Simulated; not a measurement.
# Sc on Ir(100): change of the work function, part 5 of 5

Aim: the work function of Ir(100) at several coverages of Sc (bridge site), and the dipole that each adsorbate carries.

Plane-wave DFT, PBE, built-in PAW.

So far, work function, upper face (eV): step 2 (the clean slab) 5.56; step 4 (the covered slab, coverage 0.5 ML) 3.02; step 6 (the slab at 0.25 ML, atoms frozen) 2.35; step 7 (the substrate of the 0.25 ML cell alone) 5.55; step 8 (the adsorbate layer of the 0.25 ML cell alone) 3.45.

## (11) Varying the input: scf.algorithm = "density_mixing"

System of this step: Ir(100). The cell holds 4 atoms: 4 Ir. Its edges and angles: a = 2.715 Å, b = 2.715 Å, c = 23.760 Å, α = 90.0°, β = 90.0°, γ = 90.0°. Vacuum lies along c.

Another changed input: it repeats the earlier run at 0 ML with scf.algorithm to density_mixing.

input.yaml

```yaml
crystal:
  lattice:
    - [2.7152900398, 0.0, 0.0]
    - [0.0, 2.7152900398, 0.0]
    - [0.0, 0.0, 23.76]
  atoms:
    - { symbol: Ir, position: [0.5, 0.5, 0.3787878788] }
    - { symbol: Ir, position: [0.0, 0.0, 0.4595959596] }
    - { symbol: Ir, position: [0.5, 0.5, 0.5404040404] }
    - { symbol: Ir, position: [0.0, 0.0, 0.6212121212] }
kpoints:
  mp_grid: { grid: [11, 11, 1] }
hamiltonian:
  xc: pbe
scf:
  occupations: { method: fermi_dirac, width: 0.1 }
  convergence: { dr2_threshold: 1.0e-08 }
  algorithm: density_mixing
efield:
  axis: 3
  dipole_correction: true
  ramp_position: 0.97
  ramp_width: 0.06
relax:
  f_tol: 0.02
  max_steps: 60
  constraints: [{ sites: [0, 1] }]
output:
  write_potential: true
  write_density: true
  volumetric_format: npy
```

Command:

```
$ dft run input.yaml --threads 8 --pin off --max-ram 12288MiB --backend cpu --events-out ev --progress --plain --runs-dir out
```

Numbers of over 12 decimals in the logs are rounded to 6 here.

Log:

```text
[...]
Crystal: 4 atoms, lattice volume = 175.178 Å³
Basis set: ecut = 420 eV, 3491 PW (Γ), exchange–correlation on 40×40×320 points (8 copies of the dense FFT grid, shifted against one another)
Bands: 41, of which v1, the nominal top of the filled ones, is band 34 counted from 1 (33 counted from 0)
Symmetry: 8 space group operations
k-points: 21 of 121
[...]
SCF iter   1: F=—  HF=-47738.584378 eV  |F-HF|=—  |Δ(HF+E_count)|=         —  Δρ=7.02e-3  dr2=6.47e-1  ethr=1.77e-3  p=0.000 e·Å  D=1.63e-13 V/Å  ΔV_dip=-0.00 eV  dr2_dipole=9.02e-7  V_vac-E_F(+/−)=5.13/5.13 eV  ⟨swp⟩=8.0  Hψ=3854  notcnv=0
[...]
SCF iter   9: F=-47738.560162 eV  HF=-47738.560161 eV  |F-HF|=1.85e-8  |Δ(HF+E_count)|=   9.74e-8  Δρ=1.56e-6  dr2=4.84e-9  ethr=1.47e-11  p=-0.000 e·Å  D=-5.40e-8 V/Å  ΔV_dip=0.00 eV  dr2_dipole=2.02e-12  V_vac-E_F(+/−)=5.55/5.55 eV  ⟨swp⟩=11.0  Hψ=6814  notcnv=0
SCF 1 converged in 9 iterations: F = -47738.560162 eV  dr2 = 4.84e-9
[...]
relax step   1: F+E_penalty+E_count = -47738.56016151 eV  Δ(F+E_penalty+E_count) = +0.000e0 eV  max|allowed force component| = 8.575e-1 eV/Å  Δτ_max = 0.0000 Å  (9 SCF iters, accepted)
[...]
SCF iter   9: F=-47738.568869 eV  HF=-47738.568869 eV  |F-HF|=8.74e-9  |Δ(HF+E_count)|=   2.80e-8  Δρ=5.46e-7  dr2=2.05e-9  ethr=1.47e-11  p=0.000 e·Å  D=5.09e-4 V/Å  ΔV_dip=-0.01 eV  dr2_dipole=1.25e-11  V_vac-E_F(+/−)=5.57/5.58 eV  ⟨swp⟩=10.4  Hψ=6317  notcnv=0
SCF 2 converged in 9 iterations: F = -47738.568869 eV  dr2 = 2.05e-9
[...]
relax step   2: F+E_penalty+E_count = -47738.56886933 eV  Δ(F+E_penalty+E_count) = -8.708e-3 eV  max|allowed force component| = 6.937e-1 eV/Å  Δτ_max = 0.0745 Å  (9 SCF iters, accepted)
SCF iter   1: F=—  HF=-47738.587949 eV  |F-HF|=—  |Δ(HF+E_count)|=         —  Δρ=2.56e-3  dr2=6.37e-2  ethr=5.04e-4  p=0.000 e·Å  D=5.09e-4 V/Å  ΔV_dip=-0.01 eV  dr2_dipole=1.89e-2  V_vac-E_F(+/−)=5.58/5.60 eV  ⟨swp⟩=3.7  Hψ=1784  notcnv=0  defer=1
[...]
SCF iter   8: F=-47738.585293 eV  HF=-47738.585293 eV  |F-HF|=1.40e-8  |Δ(HF+E_count)|=   5.82e-8  Δρ=1.26e-6  dr2=5.36e-9  ethr=1.47e-11  p=0.000 e·Å  D=4.76e-4 V/Å  ΔV_dip=-0.01 eV  dr2_dipole=2.64e-10  V_vac-E_F(+/−)=5.56/5.57 eV  ⟨swp⟩=11.1  Hψ=6630  notcnv=0
SCF 3 converged in 8 iterations: F = -47738.585293 eV  dr2 = 5.36e-9
relax step   3: F+E_penalty+E_count = -47738.58529312 eV  Δ(F+E_penalty+E_count) = -1.642e-2 eV  max|allowed force component| = 3.401e-2 eV/Å  Δτ_max = 0.0287 Å  (8 SCF iters, accepted)
[...]
relax step   4: F+E_penalty+E_count = -47738.58520070 eV  Δ(F+E_penalty+E_count) = +9.242e-5 eV  max|allowed force component| = 2.848e-2 eV/Å  Δτ_max = 0.0091 Å  (7 SCF iters, rejected (line search))
SCF iter   1: F=—  HF=-47738.585383 eV  |F-HF|=—  |Δ(HF+E_count)|=         —  Δρ=3.78e-4  dr2=1.21e-3  ethr=1.42e-5  p=0.000 e·Å  D=5.01e-4 V/Å  ΔV_dip=-0.01 eV  dr2_dipole=3.97e-4  V_vac-E_F(+/−)=5.56/5.57 eV  ⟨swp⟩=2.1  Hψ=1721  notcnv=0  defer=1
[...]
SCF iter   6: F=-47738.585351 eV  HF=-47738.585351 eV  |F-HF|=3.20e-8  |Δ(HF+E_count)|=   1.94e-7  Δρ=1.42e-6  dr2=7.67e-9  ethr=1.47e-11  p=0.000 e·Å  D=4.75e-4 V/Å  ΔV_dip=-0.01 eV  dr2_dipole=3.61e-10  V_vac-E_F(+/−)=5.56/5.57 eV  ⟨swp⟩=10.9  Hψ=6609  notcnv=0
SCF 5 converged in 6 iterations: F = -47738.585351 eV  dr2 = 7.67e-9
relax step   5: F+E_penalty+E_count = -47738.58535135 eV  Δ(F+E_penalty+E_count) = -5.823e-5 eV  max|allowed force component| = 3.087e-4 eV/Å  Δτ_max = 0.0035 Å  (6 SCF iters, accepted)
[...]
SCF converged after 6 iterations
Free energy (F): -47738.585351 eV
[...]
Internal energy: -47738.399720 eV  (E = F + TS)
E sigma→0 (E₀):  -47738.492536 eV
Entropy (-TS):   -0.185631 eV (-46.408 meV/atom)
Fermi energy:    4.533024 eV
Dipole field:    D = 0.000448 V/Å  (p = 0.000433 e·Å, saw-weighted, corrected)
Work function:   Φ+ = 5.5623 eV   Φ− = 5.5729 eV
[...]
--- Forces (eV/Å), atoms counted from 1 ---
  atom   1  Ir     0.00000000     0.00000000     0.62766899
  atom   2  Ir    -0.00000000     0.00000000    -0.62706367
  atom   3  Ir    -0.00000000     0.00000000    -0.00030866
  atom   4  Ir    -0.00000000     0.00000000    -0.00027229
  max |Σ_I F_I| component: 2.44e-5 eV/Å
--- Band table (eV; the first three rows and the last of 21) ---
  k-point 0: bands = [... 30 lower, 3.1853, 3.6896, 4.3762, 4.4577, 4.4577, 4.6555, 5.3321, 5.5797, ... 3 higher]
  k-point 1: bands = [... 30 lower, 3.2180, 3.5807, 3.6199, 3.8227, 4.5951, 4.8457, 5.0581, 5.4072, ... 3 higher]
  k-point 2: bands = [... 30 lower, 3.1187, 3.3343, 3.3944, 3.4710, 4.3844, 4.6736, 4.7374, 5.3763, ... 3 higher]
  k-point 20: bands = [... 30 lower, 4.9491, 5.0186, 5.5535, 5.8362, 6.3439, 6.5302, 7.4516, 8.8027, ... 3 higher]
--- Relaxed structure (5 steps of the walk, 4 accepted, 0 SCFs on fresh bases) ---
  F+E_penalty+E_count = -47738.58535135 eV   max|allowed force component| = 3.087e-4 eV/Å
  atoms:
    - { symbol: Ir, position: [0.5, 0.5, 0.3787878788] }
    - { symbol: Ir, position: [0.0, 0.0, 0.4595959596] }
    - { symbol: Ir, position: [0.5, 0.5, 0.542406] }
    - { symbol: Ir, position: [0, 0.0, 0.620517] }
```

The job ended after 5.5 s (8 threads of Intel Xeon 6975P-C (Granite Rapids), shared host; peak memory 0.71 GiB; 38 s of CPU time).

The steps of the relaxation:

```tsv
step	energy less that of the first step (eV)	largest force component (eV/Å)
1	0.0000	0.8575
2	-0.0087	0.6937
3	-0.0251	0.0340
4	-0.0250	0.0285
5	-0.0252	0.0003
```

Relaxation step 4 was tried and not accepted.

Forces are held to the 8 operations that the run works with; a distortion that breaks them can't arise in this run.

The atoms that moved most (Å):

```tsv
atom	dx	dy	dz	length
Ir3	0.000	0.000	0.048	0.048
Ir4	0.000	0.000	-0.017	0.017
```

The relaxed structure:

```xyz
4
Lattice="2.7153 0.0000 0.0000 0.0000 2.7153 0.0000 0.0000 0.0000 23.7600" Properties=species:S:1:pos:R:3
Ir    1.3576    1.3576    9.0000
Ir    0.0000    0.0000   10.9200
Ir    1.3576    1.3576   12.8876
Ir    0.0000    0.0000   14.7435
```

This step gave:

* energy at zero smearing: -47738.4925 eV
* work function, upper face: 5.562 eV
* dipole along the normal: 4.33e-4 e·Å

```tsv
quantity	this run	earlier run	difference
work function, upper face (eV)	5.562	5.562	0
dipole along the normal (e·Å)	4.33e-4	4.33e-4	0
```

Nothing in the table moves by 0.01 in its unit (for the dipole 0.5 % and 5e-5 e·Å).

## (12) What came out

| Property | Result |
| --- | --- |
| work function of the clean face | 5.56 eV |
| work function at 0.25 ML | 2.35 eV |
| work function at 0.5 ML | 3.02 eV |
| dipole per adsorbate at 0.25 ML, positive end outwards | 2.51 D |
| step of the potential from the moved charge at 0.25 ML, upper less lower side, atoms held | -3.21 eV |

Sc lowers the work function of Ir(100) at the lowest coverage, by 3.21 eV: the adsorbate layer has its positive end outwards. The slab has 4 layers, at the tabulated experimental lattice constant, one starting site was run, and quantum-size effects of a slab this thin can reach one or two tenths of an eV. The main runs have no spin polarisation; a magnetic state could lie lower and would change these results.

[Logs are printed without paths, hosts, clocks, repeated set-up lines and the standing remarks that a program may print on its own settings, such as how far it seeks lower states.]

[Hosts, paths, dates, database ids (printed as entryN), source tags and the programs' standing remarks are cut or masked in the printed files.]

[Maps of the electrostatic potential energy from the program leave out the sawtooth potential of an applied field or a dipole correction, so their vacuum need not be flat; planar profiles and work functions include it.]
